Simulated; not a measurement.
**From PBE to G0W0: Sb2Se3 (quintuple layer)**

Wanted: the fundamental gap of Sb2Se3 (quintuple layer) with a many-body correction, and what it costs.

Main program and level: unnamed code; PBE, then G0W0 on it, plane waves, PAW.

This is a report of a sequence of runs, with most program output left out.

## (1) The starting structure

The cell holds 5 atoms: 3 Se and 2 Sb. Cell: a = 4.060 Å, b = 4.060 Å, c = 41.200 Å, α = 90.0°, β = 90.0°, γ = 120.0°. Vacuum lies along c.

The start is a generated structure, not a measured one. Spin-orbit coupling is left out unless a step names it. The Coulomb interaction is cut off across the vacuum.

## (2) Relaxation

A relaxation at this level of theory: leftover forces would pass straight into the levels.

This step: DFT, PBE, plane waves, PAW; PAW set soft_1.

File input.yaml:

```yaml
crystal:
  lattice:
    - [4.06, 0.0, 0.0]
    - [-2.03, 3.5160631394, 0.0]
    - [0.0, 0.0, 41.2]
  atoms:
    - { symbol: Se, position: [0.0, 0.0, 0.5] }
    - { symbol: Sb, position: [0.3333333333, 0.6666666667, 0.5461165049] }
    - { symbol: Sb, position: [0.6666666667, 0.3333333333, 0.4538834951] }
    - { symbol: Se, position: [0.6666666667, 0.3333333333, 0.5849514563] }
    - { symbol: Se, position: [0.3333333333, 0.6666666667, 0.4150485437] }
  periodic: [true, true, false]
kpoints:
  mp_grid: { grid: [6, 6, 1] }
hamiltonian:
  xc: pbe
  pseudopotentials: { kind: paw, paw: { folder: soft_1 } }
scf:
  occupations: { method: fermi_dirac, width: 0.02 }
relax:
  f_tol: 0.01
  max_steps: 100
  cell: {}
```

Launch:

```console
> dft run input.yaml --threads 4 --pin off --max-ram 17510MiB --backend cpu --events-out ev --progress --plain --runs-dir out
```

The job ended after 12 s (4 threads of Arm Neoverse V2, shared host; peak memory 1 GiB).

The steps of the relaxation:

```
step  energy less that of the first step (eV)  largest force component (eV/Å)  volume (Å³)
   1                                   0.0000                          0.3042       588.14
   2                                   0.0168                          0.4528       592.07
   3                                  -0.0134                          0.0027       589.51
   4                                  -0.0135                          0.0003       589.13
  5*                                  -0.0135                          0.0003       589.13
```

Relaxation steps marked * repeat the geometry before them on a plane-wave basis chosen anew for their cell, so energy and pressure can jump there. Relaxation step 2 was tried and not accepted.

Forces are held to the 12 operations that the run works with; a distortion that breaks them can't arise in this run.

```
cell as run  before  after  change
      a (Å)   4.060  4.063  +0.1 %
      b (Å)   4.060  4.063  +0.1 %
```

The atoms that moved most (Å, along periodic axes as changes of fractional coordinates times the final cell, across vacuum about the mean position):

```
atom     dx     dy      dz  length
 Se5  0.000  0.000   0.051   0.051
 Se4  0.000  0.000  -0.051   0.051
 Sb2  0.000  0.000  -0.006   0.006
 Sb3  0.000  0.000   0.006   0.006
```

Final coordinates:

```xyz
5
Lattice="4.0634 0.0000 0.0000 -2.0317 3.5190 0.0000 0.0000 0.0000 41.2000" Properties=species:S:1:pos:R:3
Se    0.0000    0.0000   20.6000
Sb    0.0000    2.3460   22.4940
Sb    2.0317    1.1730   18.7060
Se    2.0317    1.1730   24.0492
Se    0.0000    2.3460   17.1508
```

## (3) Bands along the symmetry lines

The cheap functional maps the bands first; the places of the edges decide which points the dearer methods must see.

The cell differs from the one that the last finished run ended in (c 41.200 → 37.000 Å).

File input.yaml:

```yaml
crystal:
  lattice:
    - [4.0634055082, 0.0, 0.0]
    - [-2.0317027541, 3.519012396, 0.0]
    - [0.0, 0.0, 37.0]
  atoms:
    - { symbol: Se, position: [0.0, 0.0, 0.5] }
    - { symbol: Sb, position: [0.3333333333, 0.6666666667, 0.5511895415] }
    - { symbol: Sb, position: [0.6666666667, 0.3333333333, 0.4488104585] }
    - { symbol: Se, position: [0.6666666667, 0.3333333333, 0.5932210228] }
    - { symbol: Se, position: [0.3333333333, 0.6666666667, 0.4067789772] }
  periodic: [true, true, false]
kpoints:
  mp_grid: { grid: [6, 6, 1] }
  band_path:
    path:
      - [0, 0, 0]
      - [0.5, 0, 0]
      - [0.3333333333333, 0.3333333333333, 0]
      - [0, 0, 0]
    npoints: 10
hamiltonian:
  xc: pbe
  pseudopotentials: { kind: paw, paw: { folder: soft_1 } }
scf:
  occupations: { method: fermi_dirac, width: 0.02 }
  n_extra_bands: 5
output:
  eigenvalues: true
  forces: true
  stress: true
  write_density: true
  write_potential: true
  elf: true
  volumetric_format: npy
```

The job ended after 6 s (4 threads; peak memory 1 GiB).

This step gave:

```yaml
filled_bands: 39
gap: 0.5547 eV
valence_top_at: k = (0.250, 0.000, 0.000)
conduction_bottom_at: Γ
least_direct_gap: 0.9044 eV
cell_height: 37.00 Å
thickness_between_outer_atoms: 6.898 Å
ionisation_potential_top_face: 5.506 eV
electron_affinity_top_face: 4.951 eV
```

The gap is indirect, with the least direct gap 0.35 eV higher.

Electronic bands along the path, in eV, zero at the top of the highest nominally filled band:

```
  point  band 36  band 37  band 38  band 39  band 40  band 41  band 42  band 43
      Γ    -1.10    -1.10    -0.99    -0.35     0.55     1.58     1.58     2.40
halfway    -1.69    -1.20    -1.07     0.00     1.27     2.16     2.43     2.98
      M    -2.15    -1.50    -1.27    -0.57     1.30     2.29     2.40     3.25
halfway    -2.64    -1.55    -0.96    -0.29     1.95     2.00     2.69     3.66
      K    -2.75    -1.82    -0.53    -0.53     1.87     2.71     2.71     3.97
halfway    -2.07    -1.31    -0.43    -0.23     1.72     2.01     2.52     2.87
      Γ    -1.10    -1.10    -0.99    -0.35     0.55     1.58     1.58     2.40
```

ELF in the ca plane at fractional y = 0.333, with atoms of Sb and Se within 0.2 Å of it. It is the smooth field of the valence electrons, not physical close to the nuclei.

Values, 6 rows by 16 columns, each cell a mean:
```
0.00 0.00 0.00 0.00 0.00 0.03 0.19 0.34 0.37 0.40 0.27 0.17 0.21 0.63 0.76 0.63
0.00 0.00 0.00 0.00 0.00 0.00 0.03 0.23 0.20 0.28 0.22 0.03 0.22 0.61 0.47 0.79
0.00 0.00 0.00 0.00 0.00 0.01 0.05 0.24 0.24 0.33 0.21 0.05 0.21 0.65 0.59 0.77
0.00 0.00 0.00 0.00 0.00 0.06 0.30 0.43 0.38 0.36 0.35 0.25 0.25 0.55 0.71 0.51
0.00 0.00 0.00 0.00 0.01 0.19 0.61 0.66 0.29 0.20 0.64 0.49 0.38 0.29 0.16 0.06
0.00 0.00 0.00 0.00 0.01 0.16 0.56 0.62 0.31 0.23 0.59 0.44 0.36 0.33 0.31 0.14
```
Columns run along c (16.0 Å, from fractional 0.21 to 0.64 of the cell), rows up along a (4.1 Å). Atoms in or near the plane, at fractional coordinates: Sb at (0.45, 0.67), Se at (0.59, 0.67).

Electrostatic potential energy in the ca plane at fractional y = 0.333, with atoms of Sb and Se within 0.2 Å of it. With pseudopotentials it is smooth inside the atoms' cores, unlike the true potential.

Ten even steps from '0' (-38 eV) to '9' (0 eV), each cell a mean:
```
99999999999999999999987656789999988888778999
99999999999999999999874000479999999985444799
99999999999999999999860000168999999864785589
99999999999999999999850000058999999864996489
99999999999999999999861000168999999864674589
99999999999999999999874101589999999886445799
99999999999999999999987666889999988888778999
99999999999999999998888888999888887788999999
99999999999999999998889999998888877778999999
99999999999999999998889999998888877778999999
99999999999999999999888888899889887888999999
```
Columns run along c (16.0 Å, from fractional 0.21 to 0.64 of the cell; values clipped at the 3rd and 97th percentile), rows up along a (4.1 Å). Atoms in or near the plane, at fractional coordinates: Sb at (0.45, 0.67), Se at (0.59, 0.67).

## (4) One-shot GW

G0W0 replaces the xc potential by the self-energy, built once from these orbitals. Only a window of levels is corrected, while the sums run over the empty bands that the input names. This step takes PAW set soft_1 files.

This step: G0W0 on PBE, plane waves, PAW; PAW set soft_1.

input.yaml, the sections that differ from step 3:

```yaml
kpoints:
  mp_grid: { grid: [6, 6, 1] }
scf:
  occupations: { method: fixed }
  convergence: { dr2_threshold: 1.0e-10 }
gw:
  n_empty_bands: 629
  ecut_chi: 65.0
  qp_bands: [v2, c2]
  qp_kpoints: band_edges
  screening: { model: contour_deformation }
# crystal, hamiltonian: as in step 3
# output: removed
```

Wall time 8.7 min (4 threads); peak memory 5.5 GiB.

This step gave:

| Property | Result |
| --- | --- |
| bands summed | 668 |
| plane waves in the screening matrix | 655 |
| q-points in the mesh | 36 |
| G0W0 gap on the mesh | 1.079 eV |
| k of the valence top | 0, 0.1667, 0 |
| k of the conduction bottom | 0, 0, 0 |
| starting gap on the mesh | 0.6774 eV |
| Z at the valence top | 0.7129 |
| Z at the conduction bottom | 0.7425 |
| least direct G0W0 gap on the computed points | 1.271 eV |

The gap on the mesh goes from 0.68 eV to 1.08 eV, a correction of +0.40 eV. Between the two edge states, bare exchange in place of the xc potential would open the gap by 4.31 eV, and correlation takes back 3.91 eV. The start differs from the 0.55 eV found before because this mesh misses an edge.

Limits: finite bands, cutoff and mesh; coarse mesh for a sheet; no spin-orbit coupling. v1 is the top filled band, c1 the lowest empty one. The levels before and after the correction (eV, zero at the valence-band top of each column):

```
           conduction bottom  valence top
Kohn-Sham               0.68         0.00
     G0W0               1.08         0.00
```

```
                    level  occupation  energy (eV)
Kohn-Sham            Γ v2           2       -0.864
Kohn-Sham            Γ v1           2       -0.227
Kohn-Sham            Γ c1           0        0.677
Kohn-Sham            Γ c2           0        1.701
Kohn-Sham  (0 0.167 0) v2           2       -0.361
Kohn-Sham  (0 0.167 0) v1           2        0.000
Kohn-Sham  (0 0.167 0) c1           0        1.386
Kohn-Sham  (0 0.167 0) c2           0        2.068
     G0W0            Γ v2           2       -0.963
     G0W0            Γ v1           2       -0.193
     G0W0            Γ c1           0        1.079
     G0W0            Γ c2           0        2.136
     G0W0  (0 0.167 0) v2           2       -0.387
     G0W0  (0 0.167 0) v1           2        0.000
     G0W0  (0 0.167 0) c1           0        1.823
     G0W0  (0 0.167 0) c2           0        2.529
```

How the two edges are built up, in eV (the quasiparticle level is the starting level plus Σx plus Σc less Vxc):

```
 run               edge  start      Σx     Σc     Vxc     Z     QP
G0W0        valence top  -5.63  -16.14   0.97  -15.02  0.71  -5.77
G0W0  conduction bottom  -4.95   -9.58  -2.94  -12.77  0.74  -4.69
```

## (5) Spin-orbit coupling

Spin-orbit coupling can split or shift the edges; a non-collinear run measures by how much.

This step: DFT, PBE with spin-orbit coupling, plane waves, PAW; PAW set soft_1.

input.yaml: that of step 4 with these lines changed.

```diff
@@ -14,13 +14,21 @@
   mp_grid: { grid: [6, 6, 1] }
+  band_path:
+    path:
+      - [0, 0, 0]
+      - [0.5, 0, 0]
+      - [0.3333333333333, 0.3333333333333, 0]
+      - [0, 0, 0]
+    npoints: 10
 hamiltonian:
   xc: pbe
-  pseudopotentials: { kind: paw, paw: { folder: soft_1 } }
+  pseudopotentials: { kind: paw_fr, paw: { folder: soft_1 } }
 scf:
-  occupations: { method: fixed }
-  convergence: { dr2_threshold: 1.0e-10 }
-gw:
-  n_empty_bands: 629
-  ecut_chi: 65.0
-  qp_bands: [v2, c2]
-  qp_kpoints: band_edges
-  screening: { model: contour_deformation }
+  occupations: { method: fermi_dirac, width: 0.02 }
+  n_extra_bands: 10
+magnetization:
+  noncollinear: true
+  spin_orbit: true
+output:
+  eigenvalues: true
+  forces: true
+  stress: true
```

Run time: 93 s. Hardware: 4 threads; peak memory 3.1 GiB.

Numbers from this step:

| Property | Result |
| --- | --- |
| filled bands | 78 |
| gap | 0.4611 eV |
| valence top at | k = (0.250, 0.000, 0.000) |
| conduction bottom at | Γ |
| least direct gap | 0.8024 eV |
| cell height | 37.00 Å |
| thickness between outer atoms | 6.898 Å |
| ionisation potential (top face) | 5.487 eV |
| electron affinity (top face) | 5.026 eV |

The gap stands −0.09 eV against PBE.

With spin-orbit coupling the PBE gap goes from 0.555 eV to 0.461 eV, a change of −0.094 eV, read at the same corners and edge points and on the mesh. Added to the G0W0 gap, 1.079 eV, it gives 0.985 eV.

## (6) Summary of results

```json
{
 "PBE gap": "0.55 eV, indirect",
 "G0W0 gap on the mesh": "1.08 eV, from k = (0.000, 0.167, 0.000) to k = Γ",
 "with the spin-orbit change": "0.99 eV",
 "GW settings": "6×6×1 mesh, 629 empty bands, screening to 65 eV, PAW set soft_1 files",
 "known limits": "not at the basis limit; coarse mesh for a sheet"
}
```

In words: The starting gap on the GW mesh lies 0.12 eV above that of the first step, which used other files or more points, so the gap over the zone is lower by roughly that much. G0W0 changes the gap by +0.40 eV, from 0.68 eV to 1.08 eV on the mesh: the valence edge shifts by −0.14 eV and the conduction edge by +0.26 eV on the run's own scale; in a sheet such absolute shifts are far from their band limit. Z is 0.71 and 0.74 at the edges, as usual for well-defined quasiparticles. The GW step took 8.7 min, about 86 times the 6 s of the PBE step. The run is at finite bands, cutoff and mesh; with a second rung (331 bands and 39 eV gave 1.00 eV, 668 bands and 65 eV 1.08 eV), a line in one over the bands estimates the limit at 1.16 eV on this mesh. The mesh in the plane is coarse for a sheet; gap and any exciton binding can still move on denser ones.

[Paths, hosts, dates, memory and timing lines, banners, echoed tables and standing remarks are left out of the program output.]

[Logs are printed without paths, hosts, clocks, repeated set-up lines and the standing remarks that a program may print on its own settings, such as how far it seeks lower states.]

[Runs of the session that timed out or met a known fault of the program may be left out.]

[Cells called generated may have been cut or substituted from an entry of the Crystallography Open Database or the Materials Project.]

[Hosts, paths, dates, database ids (printed as entryN), source tags and the programs' standing remarks are cut or masked in the printed files.]
